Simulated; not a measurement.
# The potential step between two gates: 1T-ZrS2 under arsenene, AC

Two oppositely charged gates put a neutral stack in a displacement field D. The voltage between them is D/ε₀ times an electrical distance, shorter than the real one because the stack screens.

**Method.** Plane waves with PAW datasets (the program's set soft_2), PBEsol-D3(BJ); isolated slab, charged sheets 4 Å from the outer atoms behind model barriers, atoms held. Voltages count from the uncharged case.

```tsv
run	D/ε₀ (V/nm)	step in an electron's potential, upper less lower gate (eV)
run 1	0.000	0.000
run 2	0.543	0.353
run 3	1.086	0.704
run 4	2.171	1.404
run 5	4.343	?
```

Q: Estimate the withheld value from the rows shown.

A least-squares line through the 4 rows shown has slope 0.6465 and intercept 0.0011; no row lies more than 0.001 eV off it. The size of the slope, 0.646 nm, is the electrical distance; the sheets are 1.559 nm apart, and screening reaches beyond the outer atoms. At 4.343 it gives 0.6465 × 4.343 + 0.0011 = 2.809 eV, beyond the rows fitted. Rounding and scatter of the rows alone allow about ±0.003 eV there.

The run itself gives 2.793 eV: a miss of −0.016 eV, or 0.6 % of the value. Screening stays linear to within 1 % over this range.

Caveats: The gates are model sheets, not atoms.

Measured cost of this study's runs, whether or not they are used above (PBEsol-D3(BJ), ZrAs2S2, 5 atoms, cutoff 420 eV), all on 8 threads of Arm Neoverse V2, shared host:

| run | k-mesh | runs | wall time |
| --- | --- | --- | --- |
| cell relaxation | 12×12×1 | 1 | 37 s |
| SCF, bands and DOS | 48×48×1 | 3 | 73 to 77 s each |
| SCF and bands | 48×48×1 | 2 | 72 to 78 s each |

[Logs are printed without paths, hosts, clocks, repeated set-up lines and the standing remarks that a program may print on its own settings, such as how far it seeks lower states.]
